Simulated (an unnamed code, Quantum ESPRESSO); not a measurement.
# Ballistic transmission: Sb chain with one C atom in line, part 2 of 4

Aim: the zero-bias transmission with pwcond for this junction: Sb chain with one C atom in line.

Quantum ESPRESSO 7.5; plane-wave DFT, PBEsol, GBRV ultrasoft pseudopotentials; cross-check by the unnamed code with PAW datasets.

So far. Step 2 (Ground state): The run needed 17 iterations to bring the estimated error under 1e-07 Ry; the largest force on any atom, held or free, is 0.84 eV/Å.

## (3) The open system

Level of this step: transmission by pwcond, lead and junction from one cell; plane-wave DFT, PBEsol, GBRV ultrasoft pseudopotentials (Quantum ESPRESSO).

prefixt takes both regions from one run: the lead from 0 to bdl, the scattering region from bdl to bds (units of alat). ikind = 1 puts the same lead on both sides. The program's T_tot counts both spins in a run without spin; the tables below give T per spin.

File cond.in:

```
&inputcond
  outdir = './out'
  prefixt = 'scf'
  tran_file = 'cond.dat'
  bdl = 0.7333333333
  bds = 3.0920000000
  ikind = 1
  ewind = 4.0
  epsproj = 1e-05
  nz1 = 7
  energy0 = 2.0
  denergy = -0.1
/
1
  0.00000000 0.00000000 1.00000000
41
```

Command:

```sh
OMP_NUM_THREADS=1 mpirun -n 2 pwcond.x -in cond.in > cond.out
```

What it wrote:

```text
[banner, memory and clock lines left out]
Program PWCOND v.7.5 starts

          URL

     ./out/scf.save/

     IMPORTANT: XC functional enforced from input :
     Exchange-correlation= PBESOL
                           (   1   4  10   8   0   0   0)
     Any further DFT definition will be discarded
     Please, verify this is what you really want

     negative rho (up, down):  1.757E-04 0.000E+00
     Reading collected, re-writing distributed wavefunctions

===== INPUT FILE containing all the regions =====

     GEOMETRY:

     lattice parameter (alat)  =      14.1729  a.u.
     the volume                =    8802.7806 (a.u.)^3
     the cross section         =     200.8724 (a.u.)^2
     l of the unit cell        =       3.0920 (alat)
     number of atoms/cell      =            9
     number of atomic types    =            2

     crystal axes: (cart. coord. in units of alat)
               a(1) = (  1.0000  0.0000  0.0000 )
               a(2) = (  0.0000  1.0000  0.0000 )
               a(3) = (  0.0000  0.0000  3.0920 )

   Cartesian axes

     site n.     atom                  positions (alat units)
          1        Sb     tau(  1)=(  0.5000  0.5000  3.0920  )
          2        Sb     tau(  2)=(  0.5000  0.5000  0.3667  )
          3        Sb     tau(  3)=(  0.5000  0.5000  0.7333  )
          4        Sb     tau(  4)=(  0.5000  0.5000  1.1000  )
          5        C      tau(  5)=(  0.5000  0.5000  1.3627  )
          6        Sb     tau(  6)=(  0.5000  0.5000  1.6253  )
          7        Sb     tau(  7)=(  0.5000  0.5000  1.9920  )
          8        Sb     tau(  8)=(  0.5000  0.5000  2.3587  )
          9        Sb     tau(  9)=(  0.5000  0.5000  2.7253  )

     nr1s                      =           54
     nr2s                      =           54
     nr3s                      =          180
     nr1sx                     =           54
     nr2sx                     =           54
     nr3sx                     =          180
     nr1                       =           60
     nr2                       =           60
     nr3                       =          192
     nr1x                      =           60
     nr2x                      =           60
     nr3x                      =          192

 _______________________________
  Radii of nonlocal spheres:

     type       ibeta     ang. mom.          radius (alat units)
       Sb         1         0                    0.1484
       Sb         2         0                    0.1484
       Sb         3         1                    0.1484
       Sb         4         1                    0.1484
       Sb         5         2                    0.1484
       Sb         6         2                    0.1484
       C          1         0                    0.0930
       C          2         0                    0.0930
       C          3         1                    0.0930
       C          4         1                    0.0930
----- General information -----

--- T calc. with identical leads (ikind=1) ---

     nrx                       =           54
     nry                       =           54
     nz1                       =            7

     energy0               =         2.0E+00
     denergy               =        -1.0E-01
     nenergy               =         41
     ecut2d                =         3.4E+01
     ewind                 =         4.0E+00
     epsproj               =         1.0E-05

     number of k_|| points=    1
                       cryst. coord.
        k(    1) = (   0.0000000   0.0000000), wk =   1.0000000
----- Information about left/right lead -----

     nocros                   =           18
     noins                    =           18
     norb                     =           54
     norbf                    =          134
     nrz                      =           43

      iorb      type   ibeta   ang. mom.   m       position (alat)
        1        1       1        0        1   taunew(   1)=(  0.5000  0.5000  0.0000)
        2        1       2        0        1   taunew(   2)=(  0.5000  0.5000  0.0000)
        3        1       3        1        1   taunew(   3)=(  0.5000  0.5000  0.0000)
        4        1       3        1        2   taunew(   4)=(  0.5000  0.5000  0.0000)
        5        1       3        1        3   taunew(   5)=(  0.5000  0.5000  0.0000)
        6        1       4        1        1   taunew(   6)=(  0.5000  0.5000  0.0000)
        7        1       4        1        2   taunew(   7)=(  0.5000  0.5000  0.0000)
        8        1       4        1        3   taunew(   8)=(  0.5000  0.5000  0.0000)
        9        1       5        2        1   taunew(   9)=(  0.5000  0.5000  0.0000)
       10        1       5        2        2   taunew(  10)=(  0.5000  0.5000  0.0000)
       11        1       5        2        3   taunew(  11)=(  0.5000  0.5000  0.0000)
       12        1       5        2        4   taunew(  12)=(  0.5000  0.5000  0.0000)
       13        1       5        2        5   taunew(  13)=(  0.5000  0.5000  0.0000)
       14        1       6        2        1   taunew(  14)=(  0.5000  0.5000  0.0000)
       15        1       6        2        2   taunew(  15)=(  0.5000  0.5000  0.0000)
       16        1       6        2        3   taunew(  16)=(  0.5000  0.5000  0.0000)
       17        1       6        2        4   taunew(  17)=(  0.5000  0.5000  0.0000)
       18        1       6        2        5   taunew(  18)=(  0.5000  0.5000  0.0000)
       19        1       1        0        1   taunew(  19)=(  0.5000  0.5000  0.3667)
       20        1       2        0        1   taunew(  20)=(  0.5000  0.5000  0.3667)
       21        1       3        1        1   taunew(  21)=(  0.5000  0.5000  0.3667)
       22        1       3        1        2   taunew(  22)=(  0.5000  0.5000  0.3667)
       23        1       3        1        3   taunew(  23)=(  0.5000  0.5000  0.3667)
       24        1       4        1        1   taunew(  24)=(  0.5000  0.5000  0.3667)
       25        1       4        1        2   taunew(  25)=(  0.5000  0.5000  0.3667)
       26        1       4        1        3   taunew(  26)=(  0.5000  0.5000  0.3667)
       27        1       5        2        1   taunew(  27)=(  0.5000  0.5000  0.3667)
       28        1       5        2        2   taunew(  28)=(  0.5000  0.5000  0.3667)
       29        1       5        2        3   taunew(  29)=(  0.5000  0.5000  0.3667)
       30        1       5        2        4   taunew(  30)=(  0.5000  0.5000  0.3667)
       31        1       5        2        5   taunew(  31)=(  0.5000  0.5000  0.3667)
       32        1       6        2        1   taunew(  32)=(  0.5000  0.5000  0.3667)
[...]
120        1       3        1        2   taunew( 120)=(  0.5000  0.5000  2.3587)
      121        1       3        1        3   taunew( 121)=(  0.5000  0.5000  2.3587)
      122        1       4        1        1   taunew( 122)=(  0.5000  0.5000  2.3587)
      123        1       4        1        2   taunew( 123)=(  0.5000  0.5000  2.3587)
      124        1       4        1        3   taunew( 124)=(  0.5000  0.5000  2.3587)
      125        1       5        2        1   taunew( 125)=(  0.5000  0.5000  2.3587)
      126        1       5        2        2   taunew( 126)=(  0.5000  0.5000  2.3587)
      127        1       5        2        3   taunew( 127)=(  0.5000  0.5000  2.3587)
      128        1       5        2        4   taunew( 128)=(  0.5000  0.5000  2.3587)
      129        1       5        2        5   taunew( 129)=(  0.5000  0.5000  2.3587)
      130        1       6        2        1   taunew( 130)=(  0.5000  0.5000  2.3587)
      131        1       6        2        2   taunew( 131)=(  0.5000  0.5000  2.3587)
      132        1       6        2        3   taunew( 132)=(  0.5000  0.5000  2.3587)
      133        1       6        2        4   taunew( 133)=(  0.5000  0.5000  2.3587)
      134        1       6        2        5   taunew( 134)=(  0.5000  0.5000  2.3587)
 ngper, shell number =          545          70
 ngper, n2d =          545         144
---  E-Ef =    2.0000000  k =    0.0000000   0.0000000
---  ie =          1  ik =          1
 Nchannels of the left tip =            3
 Right moving states:
   k1(2pi/a)   k2(2pi/a)   E-Ef (eV)
  -0.0620657   0.0000022   2.0000000
  -0.0620657   0.0000022   2.0000000
   0.4886149   0.0000054   2.0000000
 Left moving states:
   k1(2pi/a)   k2(2pi/a)   E-Ef (eV)
   0.0620657   0.0000022   2.0000000
   0.0620657   0.0000022   2.0000000
  -0.4886149   0.0000054   2.0000000

 to transmit
 Band j to band i transmissions and reflections:
    j         i     |T_ij|^2    |R_ij|^2

    1 -->     1     0.22054     0.43290
    1 -->     2     0.00000     0.34657
    1 -->     3     0.00000     0.00000
   Total T_j, R_j =    0.22054  0.77946

    2 -->     1     0.00000     0.34657
    2 -->     2     0.22054     0.43290
    2 -->     3     0.00000     0.00000
   Total T_j, R_j =    0.22054  0.77946

    3 -->     1     0.00000     0.00000
    3 -->     2     0.00000     0.00000
    3 -->     3     0.47183     0.52817
   Total T_j, R_j =    0.47183  0.52817

E-Ef(ev), T(x2 spins) =    2.0000000   1.8257998
---  E-Ef =    1.9000000  k =    0.0000000   0.0000000
---  ie =          2  ik =          1
 Nchannels of the left tip =            3
 Right moving states:
   k1(2pi/a)   k2(2pi/a)   E-Ef (eV)
  -0.0954977   0.0000022   1.9000000
  -0.0954977   0.0000022   1.9000000
   0.4822569   0.0000054   1.9000000
 Left moving states:
   k1(2pi/a)   k2(2pi/a)   E-Ef (eV)
   0.0954977   0.0000022   1.9000000
   0.0954977   0.0000022   1.9000000
  -0.4822569   0.0000054   1.9000000

 to transmit
 Band j to band i transmissions and reflections:
    j         i     |T_ij|^2    |R_ij|^2

    1 -->     1     0.43029     0.39457
    1 -->     2     0.00000     0.17514
    1 -->     3     0.00000     0.00000
   Total T_j, R_j =    0.43029  0.56971

    2 -->     1     0.00000     0.17514
    2 -->     2     0.43029     0.39457
    2 -->     3     0.00000     0.00000
   Total T_j, R_j =    0.43029  0.56971

    3 -->     1     0.00000     0.00000
    3 -->     2     0.00000     0.00000
    3 -->     3     0.47603     0.52397
   Total T_j, R_j =    0.47603  0.52397

E-Ef(ev), T(x2 spins) =    1.9000000   2.6732311
---  E-Ef =    1.8000000  k =    0.0000000   0.0000000
---  ie =          3  ik =          1
 Nchannels of the left tip =            3
 Right moving states:
   k1(2pi/a)   k2(2pi/a)   E-Ef (eV)
  -0.1214345   0.0000022   1.8000000
  -0.1214345   0.0000022   1.8000000
   0.4758947   0.0000054   1.8000000
 Left moving states:
   k1(2pi/a)   k2(2pi/a)   E-Ef (eV)
   0.1214345   0.0000022   1.8000000
   0.1214345   0.0000022   1.8000000
  -0.4758947   0.0000054   1.8000000

 to transmit
 Band j to band i transmissions and reflections:
    j         i     |T_ij|^2    |R_ij|^2

    1 -->     1     0.58154     0.27446
    1 -->     2     0.00000     0.14399
    1 -->     3     0.00000     0.00000
   Total T_j, R_j =    0.58154  0.41846

    2 -->     1     0.00000     0.14399
    2 -->     2     0.58154     0.27446
    2 -->     3     0.00000     0.00000
   Total T_j, R_j =    0.58154  0.41846

    3 -->     1     0.00000     0.00000
    3 -->     2     0.00000     0.00000
    3 -->     3     0.47922     0.52078
   Total T_j, R_j =    0.47922  0.52078

E-Ef(ev), T(x2 spins) =    1.8000000   3.2846069
[... further energies and points left out ...]
---  E-Ef =   -1.8000000  k =    0.0000000   0.0000000
---  ie =         39  ik =          1
 Nchannels of the left tip =            1
 Right moving states:
   k1(2pi/a)   k2(2pi/a)   E-Ef (eV)
   0.2281688   0.0000054  -1.8000000
 Left moving states:
   k1(2pi/a)   k2(2pi/a)   E-Ef (eV)
  -0.2281688   0.0000054  -1.8000000

 to transmit
 Band j to band i transmissions and reflections:
    j         i     |T_ij|^2    |R_ij|^2

    1 -->     1     0.53463     0.46537
   Total T_j, R_j =    0.53463  0.46537

E-Ef(ev), T(x2 spins) =   -1.8000000   1.0692508
---  E-Ef =   -1.9000000  k =    0.0000000   0.0000000
---  ie =         40  ik =          1
 Nchannels of the left tip =            1
 Right moving states:
   k1(2pi/a)   k2(2pi/a)   E-Ef (eV)
   0.2204646   0.0000054  -1.9000000
 Left moving states:
   k1(2pi/a)   k2(2pi/a)   E-Ef (eV)
  -0.2204646   0.0000054  -1.9000000

 to transmit
 Band j to band i transmissions and reflections:
    j         i     |T_ij|^2    |R_ij|^2

    1 -->     1     0.53711     0.46289
   Total T_j, R_j =    0.53711  0.46289

E-Ef(ev), T(x2 spins) =   -1.9000000   1.0742226
---  E-Ef =   -2.0000000  k =    0.0000000   0.0000000
---  ie =         41  ik =          1
 Nchannels of the left tip =            1
 Right moving states:
   k1(2pi/a)   k2(2pi/a)   E-Ef (eV)
   0.2126867   0.0000054  -2.0000000
 Left moving states:
   k1(2pi/a)   k2(2pi/a)   E-Ef (eV)
  -0.2126867   0.0000054  -2.0000000

 to transmit
 Band j to band i transmissions and reflections:
    j         i     |T_ij|^2    |R_ij|^2

    1 -->     1     0.53974     0.46026
   Total T_j, R_j =    0.53974  0.46026

E-Ef(ev), T(x2 spins) =   -2.0000000   1.0794832
   T_tot     2.00000      0.18258E+01
   T_tot     1.90000      0.26732E+01
   T_tot     1.80000      0.32846E+01
   T_tot     1.70000      0.37315E+01
   T_tot     1.60000      0.40613E+01
   T_tot     1.50000      0.43072E+01
   T_tot     1.40000      0.44927E+01
   T_tot     1.30000      0.46341E+01
   T_tot     1.20000      0.47430E+01
   T_tot     1.10000      0.48273E+01
   T_tot     1.00000      0.48922E+01
   T_tot     0.90000      0.49414E+01
   T_tot     0.80000      0.49772E+01
   T_tot     0.70000      0.50016E+01
   T_tot     0.60000      0.50162E+01
   T_tot     0.50000      0.50223E+01
   T_tot     0.40000      0.50214E+01
   T_tot     0.30000      0.50146E+01
   T_tot     0.20000      0.50027E+01
   T_tot     0.10000      0.49861E+01
   T_tot    -0.00000      0.49649E+01
   T_tot    -0.10000      0.49404E+01
   T_tot    -0.20000      0.49319E+01
   T_tot    -0.30000      0.47938E+01
   T_tot    -0.40000      0.47622E+01
   T_tot    -0.50000      0.46957E+01
   T_tot    -0.60000      0.46132E+01
   T_tot    -0.70000      0.45156E+01
   T_tot    -0.80000      0.44000E+01
   T_tot    -0.90000      0.42576E+01
   T_tot    -1.00000      0.40706E+01
   T_tot    -1.10000      0.38103E+01
   T_tot    -1.20000      0.34422E+01
   T_tot    -1.30000      0.29377E+01
   T_tot    -1.40000      0.22733E+01
   T_tot    -1.50000      0.12958E+01
   T_tot    -1.60000      0.10604E+01
   T_tot    -1.70000      0.10646E+01
   T_tot    -1.80000      0.10693E+01
   T_tot    -1.90000      0.10742E+01
   T_tot    -2.00000      0.10795E+01

Note: The following floating-point exceptions are signalling: IEEE_UNDERFLOW_FLAG
Note: The following floating-point exceptions are signalling: IEEE_UNDERFLOW_FLAG
```

Read from the output:

| Property | Result |
| --- | --- |
| lead channels at the Fermi level, one spin | 3 |
| transmission at the Fermi level, one spin | 2.482 |
| conductance | 2.482 G₀ |

Per spin. Open channels against energy, zero at the Fermi level:

| energy (eV) | open channels |
| --- | --- |
| -2.00 | 1 |
| -1.90 | 1 |
| -1.70 | 1 |
| -1.60 | 1 |
| -1.40 | 3 |
| -1.30 | 3 |
| -1.20 | 3 |
| -1.00 | 3 |
| -0.90 | 3 |
| -0.80 | 3 |
| -0.60 | 3 |
| -0.50 | 3 |
| -0.30 | 3 |
| -0.20 | 3 |
| -0.10 | 3 |
| 0.00 | 3 |
| 0.10 | 3 |
| 0.20 | 3 |
| 0.30 | 3 |
| 0.50 | 3 |
| 0.60 | 3 |
| 0.80 | 3 |
| 0.90 | 3 |
| 1.00 | 3 |
| 1.20 | 3 |
| 1.30 | 3 |
| 1.40 | 3 |
| 1.60 | 3 |
| 1.70 | 3 |
| 1.90 | 3 |
| 2.00 | 3 |

Per spin. Table of transmission by energy, zero at the Fermi level:

energy (eV), transmission and a bar from the least value:
```
    -2.00       0.54 
    -1.90       0.54 
    -1.70       0.53 
    -1.60       0.53 
    -1.40       1.14 #########
    -1.30       1.47 ##############
    -1.20       1.72 ##################
    -1.00       2.04 #######################
    -0.90       2.13 ########################
    -0.80       2.20 #########################
    -0.60       2.31 ###########################
    -0.50       2.35 ############################
    -0.30       2.40 ############################
    -0.20       2.47 #############################
    -0.10       2.47 #############################
     0.00       2.48 ##############################
     0.10       2.49 ##############################
     0.20       2.50 ##############################
     0.30       2.51 ##############################
     0.50       2.51 ##############################
     0.60       2.51 ##############################
     0.80       2.49 ##############################
     0.90       2.47 #############################
     1.00       2.45 #############################
     1.20       2.37 ############################
     1.30       2.32 ###########################
     1.40       2.25 ##########################
     1.60       2.03 #######################
     1.70       1.87 ####################
     1.90       1.34 ############
     2.00       0.91 ######
```

At no point does T exceed the number of channels.

(Continued in part 3 of 4.)

[Logs are printed without paths, hosts, clocks, repeated set-up lines and the standing remarks that a program may print on its own settings, such as how far it seeks lower states.]

[Hosts, paths, dates, database ids (printed as entryN), source tags and the programs' standing remarks are cut or masked in the printed files.]

[Maps of the electrostatic potential energy from the unnamed code leave out the sawtooth potential of an applied field or a dipole correction, so their vacuum need not be flat; planar profiles and work functions include it.]
